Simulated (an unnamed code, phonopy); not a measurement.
# NaBe (hypothetical): optical frequency at Gamma without the LO-TO term against V/V0, fitted and tested on a withheld row

System: NaBe (hypothetical), 1 Be and 1 Na in the cell, space group Pm-3m. Cell as run: a = 3.354, b = 3.354, c = 3.354 Å, angles 90.0, 90.0, 90.0°, 2 atoms. From the study “NaBe (hypothetical, Pm-3m): phonons against volume”.

Method: DFT PBEsol, scalar-relativistic, plane waves, PAW (unnamed code). Settings shared by all rows: cutoff 420 eV. Imaginary modes appear at V/V0 = 0.97, 0.985, 1, 1.015, 1.03 and 1.05, so too few stable volumes remain for a free-energy fit. In a metal soft modes also hang on the k-mesh and the smearing, which were not converged here.

The table, with one value held back:

```tsv
V/V0	optical frequency at Gamma without the LO-TO term (cm⁻¹)
0.97	316.12
0.985	?
1	304.32
1.015	298.62
1.03	293.04
1.05	285.77
```

What optical frequency at Gamma without the LO-TO term should the row at V/V0 = 0.985 hold? Fit a suitable law to the other rows.

**Law.** A mode with a constant Grüneisen parameter γ obeys ln ω = const − γ ln V, a straight line in u = ln(V/1.015). In symbols, ln ω = c0 + c1 u, with optical frequency at Gamma without the LO-TO term in cm⁻¹.

**Fit.** Least squares on 5 rows: the means are -0.002333 for u and 5.70178 for ln ω; the sums about the means are Sxx = 0.00361546 and Sxy = -0.00460056. So c1 = Sxy/Sxx = -1.2725 and c0 = 5.70178 − c1 × (-0.002333) = 5.69881.

```tsv
V/V0	u	ln ω	computed	fit	computed − fit
0.97	-0.045348	5.7561	316.12	316.244	-0.124
1	-0.014889	5.7181	304.32	304.222	0.098
1.015	0	5.6992	298.62	298.512	0.108
1.03	0.01467	5.6803	293.04	292.991	0.049
1.05	0.033902	5.6552	285.77	285.908	-0.138
```

The slope gives γ = −c1 = 1.27: the frequency falls as the cell expands.

**Prediction.** At V/V0 = 0.985, u = -0.030002, the fit gives ln ω = 5.7370, so the law predicts 310.129 cm⁻¹. The computed value is 310.15 cm⁻¹, 0.021 above the prediction (under 0.1 % of it). The row lies between fitted rows, so this is an interpolation.

Wall times in the study that this comes from, which may hold more runs than are used here (unnamed code, PBEsol, NaBe, 2 atoms, cutoff 420 eV), all on 4 threads of Intel Xeon Platinum 8488C (Sapphire Rapids), shared host:

| run | k-mesh | q-mesh | runs | wall time |
| --- | --- | --- | --- | --- |
| SCF | 6×6×6 | – | 1 | 0.26 s |
| cell relaxation | 14×14×14 | – | 1 | 1.6 s |
| cell relaxation | 12×12×12 | – | 2 | 0.89 to 1.2 s each |
| DFPT phonons | 12×12×12 | 4×4×4 | 6 | 66 to 70 s each |
| SCF | 12×12×12 | – | 5 | 0.4 to 0.43 s each |

[Logs are printed without paths, hosts, clocks, repeated set-up lines and the standing remarks that a program may print on its own settings, such as how far it seeks lower states.]

[Hosts, paths, dates, database ids (printed as entryN), source tags and the programs' standing remarks are cut or masked in the printed files.]

[A step with changed settings may run another functional than the one named; its input shows which.]
